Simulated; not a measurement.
# SiC(111) slab, H on both faces (350 atoms): from LDA to hybrid functionals, part 3 of 3

Wanted: a ladder of functionals for SiC(111) slab, H on both faces (350 atoms) at one geometry.

Kohn-Sham DFT, PBE+D4, PAW (set soft_2), plane waves.

The cell: 150 Si, 150 C and 50 H. Beside vacuum, support functions can miss their usual error bounds without a warning. The Brillouin zone is sampled at Γ only, in a cell whose shortest periodic width is 13 Å.

So far. Step 8 (Functional PBEsol+D4): Forces differ from the reference by 42 meV/Å r.m.s., 6.6 % of their size; the gap by -0.100 eV. Step 9 (Functional B3LYP+D4): Forces differ from the reference by 80 meV/Å r.m.s., 13 % of their size; the gap by +1.6 eV. It took 40 s and 19 cycles; the reference's time can't be set against it, since the two runs asked for unlike analyses.

## Step 10: Functional PBE0+D4, support functions

PBE0 mixes in a quarter of exact exchange at all ranges. Besides, the parameters of the dispersion term change with the functional and the basis becomes support functions.

This step: Kohn-Sham DFT, PBE0+D4, PAW (set soft_2), localised support functions (medium).

Contents of input.yaml:

```yaml
crystal:
  lattice:
    - [15.41493, 0.0, 0.0]
    - [7.70746, 13.34972, 0.0]
    - [0.0, 0.0, 25.78555]
  atoms:
    [... the 350 atom lines of step 2 ...]
kpoints:
  mp_grid: { grid: [1, 1, 1] }
hamiltonian:
  xc: pbe0
  dispersion: d4
scf:
  occupations: { method: fermi_dirac, width: 0.025 }
  eigensolver: { kind: { support_functions: { accuracy: medium } } }
  mixing: { beta: 0.2 }
  max_iter: 150
output:
  forces: true
  populations: true
  dos:
    method: { smearing: { sigma: 0.08 } }
    de: 0.1
    projected:
      site_lists:
        C: [C]
        H: [H]
        Si: [Si]
        hydrogen: [300, 301, 302, 303, 304, 305, 306, 307, 308, 309, 310, 311, 312, 313, 314, 315, 316, 317, 318, 319, 320, 321, 322, 323, 324, 325, 326, 327, 328, 329, 330, 331, 332, 333, 334, 335, 336, 337, 338, 339, 340, 341, 342, 343, 344, 345, 346, 347, 348, 349]
```

The run is started by

```
dft run input.yaml --threads 32 --pin off --max-ram 143360MiB --backend cuda --events-out ev --progress --plain --runs-dir out
```

Numbers of over 12 decimals in the logs are rounded to 6 here.

Log:

```text
[...]
GPU FFT provider: cuFFT
GPU libraries: cuBLAS 13.8.1, cuFFT 12.4.0, cuSOLVER 12.3.2
[...]
Crystal: 350 atoms, lattice volume = 5306.279 Å³
Basis set: ecut = 420 eV, 103683 PW (Γ), exchange–correlation on 216×216×360 points (8 copies of the dense FFT grid, shifted against one another)
Bands: 750, of which v1, the nominal top of the filled ones, is band 625 counted from 1 (624 counted from 0)
Symmetry: 1 space group operations
k-points: 1
[...]
GPU buffer pool allocated for 2099520 grid points (all kernels)
[...]
Frozen-core exchange: fock
SCF iter   1: F=—  HF=-134326.318441 eV  |F-HF|=—  |Δ(HF+E_count)|=         —  Δρ=1.27e-1  dr2=1.06e3  ethr=1.00e-1
[...]
SCF iter  18: F=—  HF=-134078.061807 eV  |F-HF|=—  |Δ(HF+E_count)|=   8.67e-4  Δρ=1.09e-5  dr2=5.56e-6  ethr=6.41e-10  κ⁻¹=1.8e-5(r=8)
SCF iter  19: F=-134078.061814 eV  HF=-134078.061814 eV  |F-HF|=1.10e-7  |Δ(HF+E_count)|=   6.69e-6  Δρ=2.18e-6  dr2=3.71e-7  ethr=4.45e-10
[...]
SCF 1 converged in 19 iterations: F = -134078.086136 eV  dr2 = 3.71e-7
[...]
SCF converged after 19 iterations
[...]
Free energy (F): -134078.086136 eV
Frozen-core exchange: fock
[...]
Internal energy: -134078.086136 eV  (E = F + TS)
E sigma→0 (E₀):  -134078.086136 eV
Fermi energy:    4.534972 eV
[...]
E_exx,outside = 0.000133  (E_exx less half of what E_band holds of it)
[...]
Σ components = -134078.086136   (vs F -134078.086136, Δ=-2.91e-11)
--- Forces (eV/Å), atoms counted from 1 ---
[... 350 lines of forces left out ...]
  max |Σ_I F_I| component: 7.60e-2 eV/Å
--- Band table (eV) ---
[... left out ...]
[...]
--- Löwdin populations: 350 sites ---
  site symbol       q [e]
[... 350 lines, one an atom, left out ...]
  spilling = 0.010768 (of n_electrons = 1250.000000)
```

The job ended after 83 s (1 × NVIDIA GB200 with 32 threads of Arm Neoverse V2, shared host; peak memory 5 GiB).

That memory is the host's; the program planned up to 53.7 GiB on the GPU.

Keys that differ from the reference: hamiltonian.xc = "pbe0", support_functions.accuracy = "medium", scf.max_iter = 150 and scf.mixing.beta = 0.2.

Forces differ from the reference by 54 meV/Å r.m.s., 8.4 % of their size; the gap by +1.7 eV. It took 83 s and 19 cycles; the reference's time can't be set against it, since the two runs asked for unlike analyses. Against plane waves with the same functional the forces differ by 2.1 meV/Å r.m.s.

## Step 11: All settings compared

Each row is set against the plane-wave reference (Kohn-Sham DFT, PBE+D4, PAW (set soft_2), plane waves; r.m.s. force component 0.636 eV/Å). Times are for 1 × NVIDIA GB200 with 32 threads of Arm Neoverse V2, shared host. The reference's time includes grids, which some other runs skip.

| run | Δ force, r.m.s. (meV/Å) | share of r.m.s. force (%) | Δ gap (eV) | cycles | time | host memory (GiB) | planned on the GPU (GiB) |
| --- | --- | --- | --- | --- | --- | --- | --- |
| reference | - | - | - | 9 | 6 s | 2.3 | 16 |
| functional HSE06+D4 | 51.0 | 8.03 | 0.929 | 19 | 41 s | 7.1 | 22 |
| functional r2SCAN+D4 (500 eV) | 52.2 | 8.21 | 0.353 | 9 | 7.2 s | 2.6 | 20 |
| functional LDA (no dispersion) | 71.5 | 11.2 | -0.0343 | 9 | 4.4 s | 2.1 | 16 |
| functional HSE06+D4, support functions | 52.2 | 8.20 | 0.930 | 18 | 22 s | 4.2 | 19 |
| functional PBE0+D4 | 52.5 | 8.26 | 1.66 | 20 | 40 s | 7.1 | 22 |
| functional PBEsol+D4 | 42.2 | 6.63 | -0.0996 | 9 | 5.3 s | 2.2 | 16 |
| functional B3LYP+D4 | 80.2 | 12.6 | 1.64 | 19 | 40 s | 7.0 | 22 |
| functional PBE0+D4, support functions | 53.6 | 8.43 | 1.66 | 19 | 83 s | 5.0 | 54 |

## Step 12: What the reference run shows

With the settings judged, the reference run is read for its physics.

Length of the force by element:

| element | coordination | atoms | mean length of the force (eV/Å) | spread | least | most |
| --- | --- | --- | --- | --- | --- | --- |
| C | all | 150 | 1.05 | 0.590 | 0.151 | 3.97 |
| H | all | 50 | 0.605 | 0.587 | 0.0657 | 2.82 |
| Si | all | 150 | 0.990 | 0.414 | 0.192 | 2.29 |

Löwdin charges by element (they lack the spilled electrons, 0.037 e an atom on average):

| element | coordination | atoms | mean charge (e) | spread | least | most |
| --- | --- | --- | --- | --- | --- | --- |
| C | all | 150 | -0.971 | 0.0197 | -1.01 | -0.918 |
| H | all | 50 | 0.0574 | 0.151 | -0.103 | 0.227 |
| Si | all | 150 | 1.04 | 0.0557 | 0.898 | 1.10 |

By region:

| region | atoms | mean length of the force (eV/Å) |
| --- | --- | --- |
| slab | 300 | 1.02 |
| hydrogen | 50 | 0.605 |

States in the cell by windows of 1 eV, zero at the Fermi level; some projections on atomic orbitals stand beside the total:

| from (eV) | to (eV) | total | C p | Si p | Si s | C s |
| --- | --- | --- | --- | --- | --- | --- |
| -17 | -16 | 3.1 | 0.0 | 0.2 | 1.6 | 1.2 |
| -16 | -15 | 26.9 | 1.4 | 5.4 | 9.9 | 9.7 |
| -15 | -14 | 46.8 | 3.4 | 11.9 | 12.9 | 17.4 |
| -14 | -13 | 67.4 | 4.8 | 17.8 | 15.2 | 27.7 |
| -13 | -12 | 92.8 | 4.7 | 25.7 | 14.1 | 44.9 |
| -12 | -11 | 63.0 | 1.9 | 20.5 | 3.9 | 34.4 |
| -11 | -10 | 0.0 | 0.0 | 0.0 | 0.0 | 0.0 |
| -10 | -9 | 10.5 | 4.9 | 2.8 | 2.3 | 0.3 |
| -9 | -8 | 125.6 | 58.9 | 21.3 | 34.1 | 6.2 |
| -8 | -7 | 76.1 | 35.6 | 11.2 | 16.8 | 8.1 |
| -7 | -6 | 82.4 | 41.4 | 22.0 | 7.2 | 7.3 |
| -6 | -5 | 99.8 | 52.3 | 29.7 | 6.1 | 4.4 |
| -5 | -4 | 164.2 | 92.6 | 49.2 | 7.0 | 5.3 |
| -4 | -3 | 174.5 | 108.6 | 46.5 | 5.1 | 4.5 |
| -3 | -2 | 136.4 | 96.9 | 31.1 | 0.9 | 1.2 |
| -2 | -1 | 76.4 | 61.6 | 11.5 | 0.1 | 0.3 |
| -1 | 0 | 3.9 | 3.5 | 0.3 | 0.0 | 0.0 |
| 0 | 1 | 9.7 | 0.3 | 4.9 | 0.2 | 2.7 |
| 1 | 2 | 22.2 | 2.2 | 10.3 | 0.8 | 4.8 |
| 2 | 3 | 30.0 | 4.6 | 12.1 | 1.0 | 4.5 |
| 3 | 4 | 146.6 | 24.4 | 54.5 | 10.7 | 12.7 |
| 4 | 5 | 121.2 | 17.1 | 36.0 | 14.1 | 11.7 |

The curve was stored every 0.10 eV, coarse against its broadening of 0.08 eV, so these counts are rough.

Not all projections were asked for or kept, so they needn't add up to the total.

The levels nearest the highest filled one (over half full), pooled over k-points and spins:

| level less the highest filled one (eV) | occupation |
| --- | --- |
| -0.453 | 2 |
| -0.438 | 2 |
| -0.348 | 2 |
| -0.338 | 2 |
| -0.0714 | 2 |
| 0 | 2 |
| 1.72 | 0 |
| 1.73 | 0 |
| 1.76 | 0 |
| 1.77 | 0 |
| 1.80 | 0 |
| 1.82 | 0 |

Planar average of the electrostatic potential energy along the normal, with the Fermi level as zero, after a running mean with a triangular window 4 Å wide at its base:

| height (Å) | potential energy (eV) |
| --- | --- |
| 0.0 | 3.90 |
| 0.7 | 3.80 |
| 1.4 | 3.71 |
| 2.1 | 3.60 |
| 2.9 | 3.43 |
| 3.7 | 2.80 |
| 4.4 | 1.00 |
| 5.2 | -2.51 |
| 5.9 | -6.32 |
| 6.6 | -8.31 |
| 7.3 | -8.37 |
| 8.0 | -8.35 |
| 8.7 | -8.78 |
| 9.5 | -8.71 |
| 10.3 | -8.38 |
| 11.0 | -8.71 |
| 11.7 | -8.82 |
| 12.5 | -8.51 |
| 13.2 | -8.53 |
| 13.9 | -8.88 |
| 14.6 | -8.72 |
| 15.3 | -8.44 |
| 16.2 | -8.84 |
| 16.9 | -8.84 |
| 17.6 | -8.48 |
| 18.3 | -8.56 |
| 19.1 | -8.51 |
| 19.8 | -6.29 |
| 20.5 | -2.23 |
| 21.2 | 1.51 |
| 21.9 | 3.47 |
| 22.8 | 4.14 |
| 23.5 | 4.20 |
| 24.2 | 4.12 |
| 24.9 | 4.02 |
| 25.6 | 3.92 |

Mean Löwdin charges: C -0.97, H +0.06, Si +1.04 e (they miss 1.0 % of the electrons, so they add up to more than the cell's charge). The potential slopes across the vacuum by 0.14 eV/Å: the slab bears a dipole, and with periodic images along the normal there is no flat vacuum level to read.

## Step 13: Structure statistics

These statistics describe the geometry on which the runs were made.

Normalised to the volume that the atoms fill. Pair distribution functions g(r), in bins of 0.2 Å:

| r (Å) | total | C-C | C-Si | C-H | Si-Si | Si-H | H-H |
| --- | --- | --- | --- | --- | --- | --- | --- |
| 1.00 | 0.33 | 0.00 | 0.00 | 2.73 | 0.00 | 0.00 | 0.00 |
| 1.20 | 0.17 | 0.00 | 0.00 | 1.39 | 0.00 | 0.00 | 0.00 |
| 1.40 | 0.22 | 0.00 | 0.00 | 0.00 | 0.00 | 1.80 | 0.00 |
| 1.60 | 0.05 | 0.00 | 0.00 | 0.00 | 0.00 | 0.42 | 0.00 |
| 1.80 | 2.57 | 0.00 | 6.97 | 0.00 | 0.00 | 0.00 | 0.00 |
| 2.00 | 1.28 | 0.00 | 3.50 | 0.00 | 0.00 | 0.00 | 0.00 |
| 2.20 | 0.00 | 0.00 | 0.00 | 0.00 | 0.00 | 0.00 | 0.00 |
| 2.40 | 0.26 | 0.00 | 0.00 | 0.00 | 0.00 | 2.12 | 0.00 |
| 2.60 | 0.03 | 0.00 | 0.00 | 0.00 | 0.00 | 0.28 | 0.00 |
| 2.80 | 0.23 | 0.00 | 0.00 | 1.91 | 0.00 | 0.00 | 0.00 |
| 3.00 | 3.31 | 8.10 | 0.00 | 0.00 | 8.41 | 0.00 | 13.18 |
| 3.20 | 1.50 | 3.16 | 0.00 | 2.29 | 2.87 | 0.00 | 5.25 |
| 3.40 | 0.36 | 0.00 | 0.00 | 0.44 | 0.00 | 2.50 | 0.00 |
| 3.60 | 2.88 | 0.00 | 7.84 | 0.00 | 0.00 | 0.00 | 0.00 |
| 3.80 | 0.00 | 0.00 | 0.00 | 0.00 | 0.00 | 0.00 | 0.00 |
| 4.00 | 0.23 | 0.00 | 0.00 | 0.97 | 0.00 | 0.94 | 0.00 |
| 4.20 | 0.11 | 0.02 | 0.00 | 0.78 | 0.04 | 0.00 | 0.00 |
| 4.40 | 1.03 | 2.54 | 0.00 | 0.00 | 2.53 | 0.76 | 0.00 |
| 4.60 | 0.14 | 0.00 | 0.16 | 0.00 | 0.00 | 0.70 | 0.00 |
| 4.80 | 1.61 | 0.00 | 4.37 | 0.01 | 0.00 | 0.00 | 0.00 |
| 5.00 | 0.28 | 0.00 | 0.00 | 1.11 | 0.00 | 1.16 | 0.00 |
| 5.20 | 0.36 | 0.68 | 0.00 | 1.14 | 0.46 | 0.00 | 0.67 |
| 5.40 | 2.61 | 6.15 | 0.00 | 0.94 | 6.36 | 0.65 | 5.47 |
| 5.60 | 1.44 | 0.00 | 3.48 | 0.04 | 0.00 | 1.29 | 0.00 |
| 5.80 | 0.21 | 0.00 | 0.37 | 0.57 | 0.00 | 0.00 | 0.00 |
| 6.00 | 0.10 | 0.02 | 0.00 | 0.69 | 0.03 | 0.01 | 0.00 |
| 6.20 | 1.22 | 2.54 | 0.00 | 0.66 | 2.53 | 0.92 | 4.61 |
| 6.40 | 1.79 | 0.00 | 4.30 | 0.45 | 0.00 | 1.29 | 0.00 |

Bonds by pair of elements; cutoffs follow the first minimum of g(r), held within bounds set by covalent radii, and pairs that aren't listed don't count as bonded (cutoffs were set anew for this text, so counts can differ from the run's own analysis):

| pair A-B | cutoff (Å) | bonds | mean length (Å) | spread (Å) | shortest (Å) | B about A | A about B |
| --- | --- | --- | --- | --- | --- | --- | --- |
| C-Si | 2.28 | 575 | 1.89 | 0.029 | 1.80 | 3.83 | 3.83 |
| C-H | 1.34 | 25 | 1.09 | 0.026 | 1.03 | 0.167 | 0.5 |
| Si-H | 1.78 | 25 | 1.48 | 0.02 | 1.45 | 0.167 | 0.5 |

How many atoms have how many bonded neighbours:

| element | mean | 1 | 4 |
| --- | --- | --- | --- |
| C | 4 | 0 | 150 |
| H | 1 | 50 | 0 |
| Si | 4 | 0 | 150 |

Counting bonds as in the table, all C atoms have 4, all H atoms have 1 and all Si atoms have 4 bonded neighbours.

The surroundings of H344, one of the 50 H atoms, nearest first, numbered as they follow in the input and with coordinates relative to it.

| atom | x | y | z | distance (Å) | bonds | Löwdin charge (e) | Fx | Fy | Fz (eV/Å) |
| --- | --- | --- | --- | --- | --- | --- | --- | --- | --- |
| H344 | 0.00 | 0.00 | 0.00 | 0.00 | 1 | -0.10 | 0.03 | -0.10 | 0.16 |
| Si263 | 0.00 | -0.02 | -1.49 | 1.49 | 4 | 0.90 | -0.81 | 0.09 | -0.39 |
| C264 | 1.49 | 0.87 | -2.12 | 2.74 | 4 | -0.98 | 0.82 | 0.11 | 0.68 |
| C204 | -1.57 | 0.91 | -2.10 | 2.78 | 4 | -0.96 | 0.13 | -0.98 | -0.01 |
| C252 | 0.02 | -1.81 | -2.15 | 2.81 | 4 | -0.96 | -1.24 | 0.32 | 0.83 |
| H346 | 1.49 | 2.67 | -0.01 | 3.06 | 1 | -0.10 | 0.18 | -0.06 | 0.16 |
| H304 | 3.06 | -0.04 | -0.01 | 3.06 | 1 | -0.09 | -0.03 | 0.01 | 0.72 |
| H336 | -1.59 | 2.66 | 0.04 | 3.10 | 1 | -0.09 | -0.04 | 0.02 | 0.85 |
| H302 | 1.51 | -2.73 | -0.01 | 3.11 | 1 | -0.09 | 0.04 | 0.06 | 0.51 |
| H342 | -1.59 | -2.69 | -0.01 | 3.13 | 1 | -0.08 | 0.02 | -0.01 | 0.70 |
| H334 | -3.15 | -0.01 | 0.00 | 3.15 | 1 | -0.10 | 0.03 | -0.05 | -0.22 |
| Si23 | 3.04 | -0.02 | -1.47 | 3.38 | 4 | 0.92 | -0.05 | 0.02 | -1.43 |
| Si215 | -1.58 | 2.65 | -1.41 | 3.40 | 4 | 0.93 | 0.88 | 0.30 | -2.09 |
| Si11 | 1.53 | -2.67 | -1.48 | 3.41 | 4 | 0.91 | -0.10 | -0.89 | -1.29 |
| Si275 | 1.54 | 2.67 | -1.50 | 3.43 | 4 | 0.92 | -0.68 | 0.05 | -0.36 |
| Si251 | -1.59 | -2.68 | -1.47 | 3.45 | 4 | 0.90 | 0.55 | -0.08 | -1.77 |
| Si203 | -3.12 | -0.02 | -1.52 | 3.47 | 4 | 0.91 | 0.35 | 0.20 | 0.31 |

The column of bonds counts only the pairs C-Si within 2.28 Å, C-H within 1.34 Å, Si-H within 1.78 Å; other neighbours, such as metal atoms beside each other in a compound, aren't counted, and periodic images can show an atom twice.

## Step 14: Outcome

```json
{"free energy per atom": "-382.7198 eV/atom", "r.m.s. force component": "0.6358 eV/Å", "gap (highest filled to lowest empty level)": "1.718 eV", "wall time of the 9 DFT runs": "4.1 min"}
```

What this shows: In order of size, the gap is 1.62 eV (PBEsol), 1.68 eV (LDA), 1.72 eV (PBE), 2.07 eV (r2SCAN), 2.65 eV (HSE06), 3.35 eV (B3LYP) and 3.38 eV (PBE0). Among the changes of functional, dispersion, potentials or spin set against this reference that can be judged, functional B3LYP+D4 moves the forces most, by 80 meV/Å r.m.s. (13 %). Left aside here: functional HSE06+D4, support functions (52 meV/Å) and functional PBE0+D4, support functions (54 meV/Å). The gap changes by +0.93 eV with HSE06 (besides, the parameters of the dispersion term change with the functional).

The highest filled and lowest empty levels differ by 1.72 eV at Γ alone; the mesh holds the band edges only if they fold onto it, so the gap at this level can be narrower or closed, and states at the surface or the caps may set it. Counting bonds as in the table, all C atoms have 4, all H atoms have 1 and all Si atoms have 4 bonded neighbours.

**Limits.** The geometry was built by rule, was displaced at random and isn't relaxed at this level: its force components are 0.64 eV/Å r.m.s. The slab bears a dipole and has periodic images along its normal, so a spurious field crosses the vacuum.

[Logs are printed without paths, hosts, clocks, repeated set-up lines and the standing remarks that a program may print on its own settings, such as how far it seeks lower states.]

[Hosts, paths, dates, database ids (printed as entryN), source tags and the programs' standing remarks are cut or masked in the printed files.]
